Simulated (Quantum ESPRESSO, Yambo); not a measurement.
MoS2 (2H monolayer), treated twice.

The cell holds 3 atoms: 1 Mo and 2 S. Its edges and angles: a = 3.185 Å, b = 3.185 Å, c = 16.000 Å, α = 90.0°, β = 90.0°, γ = 120.0°. It derives from  ([{'formula': 'MoS2', 'spacegroup': 194, 'source': 'prototype of the bulk crystal'}]). Vacuum lies along c.

```
Mo S
1.0
     3.18519    0.00000    0.00000
    -1.59259    2.75845    0.00000
     0.00000    0.00000   16.00000
Mo S
1 2
Direct
  0.33333 0.66667 0.50000
  0.66667 0.33333 0.59769
  0.66667 0.33333 0.40231
```

The structure was relaxed with PBE. The runs that relaxed it are not among those shown.

The first (Yambo, G0W0 on PBE, norm-conserving files, 6×6×1 mesh, 65 bands, screening to 95.2 eV, Godby-Needs plasmon pole) moved the gap on the mesh from 1.66 eV to 2.59 eV.

Q: What gap does the second give (Yambo, evGW on PBE, norm-conserving files, 6×6×1 mesh, 65 bands, screening to 95.2 eV, Godby-Needs plasmon pole, carried to self-consistency)?

2.95 eV, that is +0.36 eV from the first. Updating W too weakens the screening and widens the gap further.

The many-body steps are scalar-relativistic: spin-orbit coupling is not in them.

Wall times in the study that this comes from, which may hold more runs than are used here (PBE, MoS2, 3 atoms, cutoff 72 Ry), on shared hosts:

| program | run | k-mesh | bands | hardware | runs | wall time |
| --- | --- | --- | --- | --- | --- | --- |
| Quantum ESPRESSO's pw.x | SCF | 12×12×1 | – | 8 MPI ranks of Arm Neoverse V2 | 1 | 11 s |
| Quantum ESPRESSO's pw.x | states at fixed density | 6×6×1 | 65 | 8 MPI ranks of Arm Neoverse V2 | 1 | 6.8 s |

Each time is that of one step. Some steps read the files of earlier runs, which need not all be listed here.

[Paths, hosts, dates, memory and timing lines, banners, echoed tables and standing remarks are left out of the program output.]

[Logs are printed without paths, hosts, clocks, repeated set-up lines and the standing remarks that a program may print on its own settings, such as how far it seeks lower states.]

[Runs of the session that timed out or met a known fault of the program may be left out.]

[Hosts, paths, dates, database ids (printed as entryN), source tags and the programs' standing remarks are cut or masked in the printed files.]

[This study's Quantum ESPRESSO runs used version 7.5.]
